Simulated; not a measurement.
Rows from a G0W0 calculation on BP (honeycomb monolayer) (G0W0 on PBE, plane waves, PAW; 6×6×1 mesh, 245 empty bands, screening to 65 eV), in eV. Spin-orbit coupling is left out.

```
row      Σx     Σc     Vxc     Z
  A  -13.71   0.78  -12.74  0.62
  B   -7.49  -3.23  -11.02  0.62
  C   -3.43  -4.20   -7.79  0.68
  D  -17.59   4.13  -13.25  0.51
```

**Question.** Which rows are filled states and which are empty ones, and how can one tell?

Filled: A and D. Empty: B and C. The sign of Σc tells: for a filled state bare exchange, which holds its interaction with itself, lies below Vxc (Σx − Vxc is -1.0 eV or lower here) and screening gives part back as a positive Σc. For an empty state Σx lies above Vxc (+3.5 eV or more) and the Coulomb hole leaves Σc negative.

Measured cost: 29 s on 4 threads of Arm Neoverse V2, shared host (G0W0, PBE, BP, 2 atoms, k-mesh 6×6×1, cutoff 420 eV, 245 empty bands, screening cutoff 65 eV, contour deformation).

[Paths, hosts, dates, memory and timing lines, banners, echoed tables and standing remarks are left out of the program output.]

[Logs are printed without paths, hosts, clocks, repeated set-up lines and the standing remarks that a program may print on its own settings, such as how far it seeks lower states.]

[Runs of the session that timed out or met a known fault of the program may be left out.]

[Cells called generated may have been cut or substituted from an entry of the Crystallography Open Database or the Materials Project.]

[Hosts, paths, dates, database ids (printed as entryN), source tags and the programs' standing remarks are cut or masked in the printed files.]
